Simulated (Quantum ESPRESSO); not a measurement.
**The (001) face of hcp Ti (7-atom slab): surface electronic structure**

How far below the vacuum do the levels of the (001) face of hcp Ti (7-atom slab) lie, and where along the normal do they sit?

Main program and level: Quantum ESPRESSO 7.5; DFT, PBEsol, plane waves, ultrasoft GBRV pseudopotentials, scalar-relativistic.

Most raw output is cut from this account.

## (1) Starting point

The cell holds 7 atoms: 7 Ti. Its edges and angles: a = 2.951 Å, b = 2.951 Å, c = 28.050 Å, α = 90.0°, β = 90.0°, γ = 60.0°. It derives from Ti. How the cell was made: stoichiometric; both faces alike; layers: 7. Regions: L1, 1 atom (1 Ti); L2, 1 atom (1 Ti); L3, 1 atom (1 Ti); mid, 1 atom (1 Ti); rest, 3 atoms (3 Ti). Vacuum lies along c.

Structure file:

```cif
data_structure
_symmetry_space_group_name_H-M 'P 1'
_symmetry_Int_Tables_number 1
_cell_length_a 2.9510
_cell_length_b 2.9510
_cell_length_c 28.0497
_cell_angle_alpha 90.000
_cell_angle_beta 90.000
_cell_angle_gamma 60.000
_cell_volume 211.54
loop_
_atom_site_label
_atom_site_type_symbol
_atom_site_fract_x
_atom_site_fract_y
_atom_site_fract_z
_atom_site_occupancy
Ti1 Ti 0.00000 0.00000 0.75044 1
Ti2 Ti 0.66667 0.66667 0.66696 1
Ti3 Ti 0.00000 0.00000 0.58348 1
Ti4 Ti 0.66667 0.66667 0.50000 1
Ti5 Ti 0.00000 0.00000 0.41652 1
Ti6 Ti 0.66667 0.66667 0.33304 1
Ti7 Ti 0.00000 0.00000 0.24956 1
```

## (2) Relaxing the atoms

Levels and vacuum steps follow bond lengths, so the atoms are relaxed first. 3 atoms are held to stand for the bulk.

Input file relax.in:

```
&control
  calculation = 'relax'
  prefix = 'pes'
  outdir = './tmp'
  pseudo_dir = './pp'
  tprnfor = .true.
  nstep = 45
  forc_conv_thr = 0.00117
/
&system
  ibrav = 0
  nat = 7
  ntyp = 1
  ecutwfc = 40.0
  ecutrho = 200.0
  occupations = 'smearing'
  nbnd = 50
  smearing = 'fd'
  degauss = 0.00367
/
&electrons
  conv_thr = 4.2e-08
  mixing_beta = 0.3
  electron_maxstep = 120
  mixing_mode = 'local-TF'
/
&ions
/
ATOMIC_SPECIES
Ti 47.8670 ti_pbesol_v1.4.uspp.F.UPF
CELL_PARAMETERS angstrom
 2.951000000 0.000000000 0.000000000
 1.475500000 2.555640967 0.000000000
 0.000000000 0.000000000 28.049711000
ATOMIC_POSITIONS crystal
Ti 0.000000000 0.000000000 0.750443062
Ti 0.666666667 0.666666667 0.666962041
Ti 0.000000000 0.000000000 0.583481021 0 0 0
Ti 0.666666667 0.666666667 0.500000000 0 0 0
Ti 0.000000000 0.000000000 0.416518979 0 0 0
Ti 0.666666667 0.666666667 0.333037959
Ti 0.000000000 0.000000000 0.249556938
K_POINTS automatic
12 12 1 0 0 0
```

Run with:

```sh
OMP_NUM_THREADS=1 mpirun -n 4 pw.x -nk 4 -in relax.in > relax.out
```

The job ended after 21 min (4 MPI ranks of Arm Neoverse V1, shared host; 86 min of CPU time).

The steps of the relaxation:

```csv
step,energy less that of the first step (eV),largest force (eV/Å)
1,0.0000,0.8120
2,-0.0409,0.7673
3,-0.0814,0.7003
4,-0.1315,0.5698
5,-0.1782,0.3141
6,-0.1885,0.2350
7,-0.1906,0.1873
8,-0.1933,0.1557
9,-0.1973,0.1261
10,-0.2032,0.1394
11,-0.2107,0.1832
12,-0.2175,0.2486
13,-0.2207,0.3160
14,-0.2213,0.3425
15,-0.2214,0.3393
```

The atoms that moved most (Å):

```csv
atom,dx,dy,dz,length
Ti7,0.000,0.000,0.261,0.261
Ti1,0.000,0.000,-0.261,0.261
Ti6,0.000,0.000,0.030,0.030
Ti2,0.000,0.000,-0.030,0.030
```

Numbers from this step:

| Property | Result |
| --- | --- |
| free energy | -11345.3512 eV |
| Fermi energy | 5.831 eV |

The relaxation ends 32 meV an atom lower, with a reported largest force of 0.34 eV/Å.

## (3) Self-consistent run

The self-consistent run comes first.

Input file scf.in:

```
&control
  calculation = 'scf'
  prefix = 'pes'
  outdir = './tmp'
  pseudo_dir = './pp'
  tprnfor = .true.
/
&system
  ibrav = 0
  nat = 7
  ntyp = 1
  ecutwfc = 40.0
  ecutrho = 200.0
  occupations = 'smearing'
  nbnd = 50
  smearing = 'fd'
  degauss = 0.00367
/
&electrons
  conv_thr = 4.2e-08
  mixing_beta = 0.3
  electron_maxstep = 120
  mixing_mode = 'local-TF'
/
ATOMIC_SPECIES
Ti 47.8670 ti_pbesol_v1.4.uspp.F.UPF
CELL_PARAMETERS angstrom
 2.951000090 0.000000000 0.000000000
 1.475500050 2.555639860 0.000000000
 0.000000000 0.000000000 28.049713310
ATOMIC_POSITIONS crystal
Ti 0.000000000 0.000000000 0.741143250
Ti 0.666666670 0.666666670 0.665890490
Ti 0.000000000 0.000000000 0.583481020
Ti 0.666666670 0.666666670 0.500000000
Ti 0.000000000 0.000000000 0.416518980
Ti 0.666666670 0.666666670 0.334109510
Ti 0.000000000 0.000000000 0.258856750
K_POINTS automatic
18 18 1 0 0 0
```

Run with:

```sh
OMP_NUM_THREADS=1 mpirun -n 4 pw.x -nk 4 -in scf.in > scf.out
```

Wall time 2.9 min (4 MPI ranks); 12 min of CPU time.

This step gave:

- free energy: -11345.3538 eV
- Fermi energy: 5.839 eV

## (4) Planar potential and vacuum level

pp.x writes the bare plus Hartree potential and average.x takes its planar mean, whose flat part in the vacuum is the vacuum level.

Input file pp.in:

```
&inputpp
  prefix = 'pes'
  outdir = './tmp'
  filplot = 'v.dat'
  plot_num = 11
/
```

Input file average.in:

```
1
v.dat
1.0
400
3
3.779
```

Run with:

```sh
OMP_NUM_THREADS=1 pp.x -in pp.in > pp.out
OMP_NUM_THREADS=1 average.x < average.in > average.out
```

Wall time 1.6 s (1 MPI rank).

Numbers from this step:

- work function, upper face: 4.470 eV
- work function, lower face: 4.470 eV

The planar mean, electrostatic potential oscillates, so the rows of the table below give means over windows of 2.31 Å about each position, cut where the curve ends. Its maxima inside the range that stand out by 2 % of the span (Å: eV): 8.3: -1.64, 10.5: -0.486, 12.8: -0.284, 15.2: -0.284, 17.5: -0.486, 19.7: -1.64. Its minima: 7.2: -19.4, 9.4: -19.2, 11.7: -19.3, 14.0: -19.4, 16.3: -19.3, 18.7: -19.2, 20.8: -19.4.

From the Fermi level. Planar mean, electrostatic potential against z; means over each step:

```csv
z (Å),"planar mean, electrostatic potential (eV)"
1.16,4.47
3.46,4.44
5.77,0.176
8.08,-10.4
10.39,-8.75
12.70,-8.48
15.01,-8.50
17.32,-8.75
19.63,-10.5
21.94,-2.98
24.25,4.40
26.56,4.47
```

## (5) Bands by layer

The bands are solved at chosen points on the fixed potential, and their plane-wave coefficients give each state's share by layer.

bands.in, as its differences from scf.in of step 3:

```diff
@@ -1,3 +1,3 @@
 &control
-  calculation = 'scf'
+  calculation = 'bands'
   prefix = 'pes'
@@ -5,3 +5,3 @@
   pseudo_dir = './pp'
-  tprnfor = .true.
+  verbosity = 'high'
 /
@@ -23,2 +23,3 @@
   mixing_mode = 'local-TF'
+  diago_full_acc = .true.
 /
@@ -38,3 +39,12 @@
 Ti 0.000000000 0.000000000 0.258856750
-K_POINTS automatic
-18 18 1 0 0 0
+K_POINTS crystal
+48
+ -0.33333333 0.33333333 0.00000000 1
+ -0.36666667 0.31666667 0.00000000 1
+ -0.40000000 0.30000000 0.00000000 1
+ -0.43333333 0.28333333 0.00000000 1
+ -0.46666667 0.26666667 0.00000000 1
+ 0.50000000 0.25000000 0.00000000 1
+ ! [... 40 more points ...]
+ -0.36666667 0.26666667 0.00000000 1
+ -0.35000000 0.30000000 0.00000000 1
```

Run with:

```sh
OMP_NUM_THREADS=1 mpirun -n 4 pw.x -nk 4 -in bands.in > bands.out
```

Elapsed: 1.8 min, on 4 MPI ranks.

A(k,E), total over k along the path and E. Zero: Fermi level.

Ten even steps from '0' (0.0 eV⁻¹) to '9' (14.1 eV⁻¹), each cell a mean:
```
000000000000000000000000000000
000000000000000000000000000000
000000000000000000000000000000
000000000000000000000000000000
000000000000000000000122210000
000233456687777766666654433100
665444433568887543323344456676
555321245443233454321000002345
233455553200000134443333333332
975555310000000000223332334479
466322220000000001222221135654
000321111100000121112345664100
000021101122222110112332200000
000001111011111000011000000000
000000110110001101110000000000
000000011101110011100000000000
000000001111111111000000000000
000000000111111100000000000000
000000000011111000000000000000
000000000000000000000000000000
000000000000000000000000000000
000000000000000000000000000000
```
Columns: k along the path (Å⁻¹) from 0 to 3.36; rows upwards: E (eV) from -7.7 to 3.7.

A(k,E), top over k along the path and E. Zero: Fermi level.

Values in eV⁻¹, 12 rows by 16 columns, each cell a mean:
```
0.0 0.0 0.0 0.0 0.0 0.0 0.0 0.0 0.0 0.0 0.0 0.0 0.0 0.0 0.0 0.0
0.0 0.0 0.0 0.0 0.0 0.0 0.0 0.0 0.0 0.0 0.0 0.0 0.0 0.0 0.0 0.0
0.1 0.1 0.4 0.8 0.9 0.5 0.2 0.3 0.8 0.9 0.6 0.9 1.2 1.0 0.2 0.1
2.5 2.0 1.5 1.2 1.8 3.3 3.6 3.5 2.6 1.8 1.9 1.7 1.5 1.9 2.5 2.5
1.4 1.9 1.9 2.1 1.7 0.9 0.8 0.8 1.3 1.7 1.3 0.8 0.7 0.8 1.3 1.4
2.6 2.1 1.5 1.0 0.3 0.0 0.0 0.0 0.1 0.5 1.1 1.2 1.0 1.2 2.1 2.6
0.1 0.4 0.8 0.5 0.7 0.6 0.4 0.5 0.7 0.6 0.8 1.5 1.8 1.6 0.5 0.1
0.0 0.0 0.2 0.6 0.4 0.5 0.5 0.5 0.4 0.5 0.6 0.2 0.0 0.0 0.0 0.0
0.0 0.0 0.0 0.3 0.6 0.5 0.3 0.4 0.4 0.5 0.1 0.0 0.0 0.0 0.0 0.0
0.0 0.0 0.0 0.0 0.2 0.5 0.6 0.5 0.4 0.0 0.0 0.0 0.0 0.0 0.0 0.0
0.0 0.0 0.0 0.0 0.0 0.1 0.2 0.1 0.0 0.0 0.0 0.0 0.0 0.0 0.0 0.0
0.0 0.0 0.0 0.0 0.0 0.0 0.0 0.0 0.0 0.0 0.0 0.0 0.0 0.0 0.0 0.0
```
Columns: k along the path (Å⁻¹) from 0 to 3.36; rows upwards: E (eV) from -7.7 to 3.7.

A(k,E), middle over k along the path and E. Zero: Fermi level.

Values in eV⁻¹, 12 rows by 16 columns, each cell a mean:
```
0.0 0.0 0.0 0.0 0.0 0.0 0.0 0.0 0.0 0.0 0.0 0.0 0.0 0.0 0.0 0.0
0.0 0.0 0.0 0.0 0.0 0.0 0.0 0.0 0.0 0.0 0.0 0.0 0.0 0.0 0.0 0.0
0.0 0.1 0.3 0.6 1.0 0.4 0.4 0.4 0.7 0.7 0.7 1.8 2.3 1.1 0.1 0.0
2.1 2.2 2.6 2.6 2.8 4.1 4.8 4.6 3.2 2.4 2.4 1.7 1.1 2.0 2.4 2.1
1.8 2.2 2.1 2.4 2.1 0.9 0.3 0.5 1.6 2.3 2.0 1.9 2.1 2.1 2.2 1.8
4.7 3.3 2.0 1.5 0.5 0.1 0.0 0.0 0.1 0.9 1.6 1.5 1.0 1.5 3.0 4.8
0.1 0.7 1.2 0.6 0.8 0.9 0.7 0.9 1.0 0.7 0.9 2.0 2.7 2.2 0.9 0.1
0.0 0.0 0.5 0.7 0.6 0.5 0.5 0.5 0.5 0.6 1.0 0.4 0.1 0.1 0.0 0.0
0.0 0.0 0.0 0.6 0.7 0.6 0.5 0.6 0.5 0.8 0.2 0.0 0.0 0.0 0.0 0.0
0.0 0.0 0.0 0.0 0.5 0.7 0.6 0.6 0.8 0.1 0.0 0.0 0.0 0.0 0.0 0.0
0.0 0.0 0.0 0.0 0.0 0.2 0.6 0.4 0.0 0.0 0.0 0.0 0.0 0.0 0.0 0.0
0.0 0.0 0.0 0.0 0.0 0.0 0.0 0.0 0.0 0.0 0.0 0.0 0.0 0.0 0.0 0.0
```
Columns: k along the path (Å⁻¹) from 0 to 3.36; rows upwards: E (eV) from -7.7 to 3.7.

Peaks of A(k,E) at the labelled points: for each region the eleven nearest the zero at most, each over 6 % of that point's highest, and the highest may be left out; weight and spread sum the levels within three half widths or 0.3 eV, so near peaks share levels. Peaks of the spectral function, the first 40 of 88 rows:

```csv
point,weight on,E (eV),A (1/eV),weight near the peak,rms spread of levels (eV)
K,total,-1.68,12.07,4,0.128
K,total,-1.34,25.61,9,0.092
K,total,-1.24,25.52,9,0.092
K,total,-0.78,11.07,2,0.024
K,total,-0.16,9.007,6,0.113
K,total,-0.04,15.28,7,0.117
K,total,0.12,24.64,9,0.161
K,total,0.34,13.74,6,0.097
K,top,-1.68,4.707,1.285,0.123
K,top,-1.36,6.448,1.846,0.086
K,top,-1.24,4.24,1.846,0.086
K,top,-0.78,4.463,0.835,0.024
K,top,-0.04,4.34,2.111,0.104
K,top,0.12,8.763,2.951,0.152
K,top,0.34,5.585,2.22,0.1
K,middle,-1.7,2.673,1.358,0.119
K,middle,-1.34,12.03,5.054,0.094
K,middle,-1.24,16.37,5.054,0.094
K,middle,-0.78,2.077,0.32,0.024
K,middle,-0.18,4.952,2.097,0.111
K,middle,-0.04,6.215,2.668,0.127
K,middle,0.12,6.874,2.972,0.157
K,middle,0.34,2.454,1.506,0.085
Γ,total,-6.04,6.4,1,0
Γ,total,-5.64,6.442,1,0
Γ,total,-5,6.247,1,0
Γ,total,-4.2,6.372,1,0
Γ,total,-3.48,6.508,1,0
Γ,total,-2.98,6.671,2,0.122
Γ,total,-2.74,6.535,2,0.122
Γ,total,-0.18,9.845,2,0.03
Γ,total,0.2,8.242,2,0.063
Γ,total,0.34,9.364,8,0.139
Γ,total,0.6,38.42,12,0.114
Γ,top,-6.04,1.024,0.156,0
Γ,top,-5.64,2.246,0.352,0
Γ,top,-5,2.038,0.327,0
Γ,top,-4.2,1.697,0.266,0
Γ,top,-3.48,2.124,0.327,0
Γ,top,-2.98,2.436,0.552,0.114
```

States with weight above 0.08 nearest the zero at K of the zone, within the window kept, -6.0 to 1.3 eV (levels that the program groups as degenerate share a row):

```csv
E (eV),"weight, total","weight, top","weight, middle"
-0.76,1.00,0.41,0.17
-0.17,1.00,0.18,0.64
-0.06,1.00,0.28,0.41
-0.04,1.00,0.27,0.42
0.11,1.00,0.18,0.63
0.12,1.00,0.49,0.02
0.12,1.00,0.49,0.02
0.16,1.00,0.23,0.53
0.32,1.00,0.45,0.10
0.34,1.00,0.39,0.20
```

States with weight above 0.08 nearest the zero at Γ of the zone, within the window kept, -6.0 to 1.3 eV (levels that the program groups as degenerate share a row):

```csv
E (eV),"weight, total","weight, top","weight, middle"
-0.21,1.00,0.41,0.13
-0.15,1.00,0.46,0.06
0.21,1.00,0.04,0.90
0.33,1.00,0.21,0.52
0.55,2.00,0.68,0.61
0.59,2.00,0.73,0.50
0.60,2.00,0.70,0.58
0.66,2.00,0.67,0.64
0.72,1.00,0.28,0.30
0.75,1.00,0.18,0.55
```

States with weight above 0.08 nearest the zero at M of the zone, within the window kept, -6.0 to 1.3 eV (levels that the program groups as degenerate share a row):

```csv
E (eV),"weight, total","weight, top","weight, middle"
-1.05,1.00,0.36,0.23
-0.91,1.00,0.07,0.84
-0.81,1.00,0.12,0.71
-0.72,1.00,0.26,0.37
0.30,1.00,0.41,0.14
0.41,1.00,0.42,0.13
0.47,1.00,0.24,0.47
0.62,1.00,0.40,0.15
1.01,1.00,0.10,0.78
1.06,1.00,0.25,0.49
```

## (6) Outcome

```
work function          : 4.47 eV
states held at the top : 0.12 eV at K (49 % on each face); 0.12 eV at K (49 % on each face); -0.15 eV at Γ (46 % on each face)
```

In words: The Fermi level of the (001) face of hcp Ti (7-atom slab) lies 4.47 eV below the vacuum. 3 levels of weight over 0.3 between −3.0 and 3.0 eV at the labelled points keep to the outer layers (over 36 % in the top region, under 6 % in the middle), as surface states do (in so thin a slab a quantum-well level with a node in the middle can look the same); of these the nearest to the zero is at 0.12 eV (K), an empty state that only inverse or two-photon photoemission would see. Small or evenly spaced maxima in the DOS and spectra can be ripples of the k-mesh or the slab's few quantum-well levels. The slab's own atoms span 13.5 Å, so bulk bands appear as a few quantum-well levels, and states of the two faces can mix.

[Logs are printed without paths, hosts, clocks, repeated set-up lines and the standing remarks that a program may print on its own settings, such as how far it seeks lower states.]

[Hosts, paths, dates, database ids (printed as entryN), source tags and the programs' standing remarks are cut or masked in the printed files.]

[Maps of the electrostatic potential energy from the unnamed code leave out the sawtooth potential of an applied field or a dipole correction, so their vacuum need not be flat; work functions include it.]
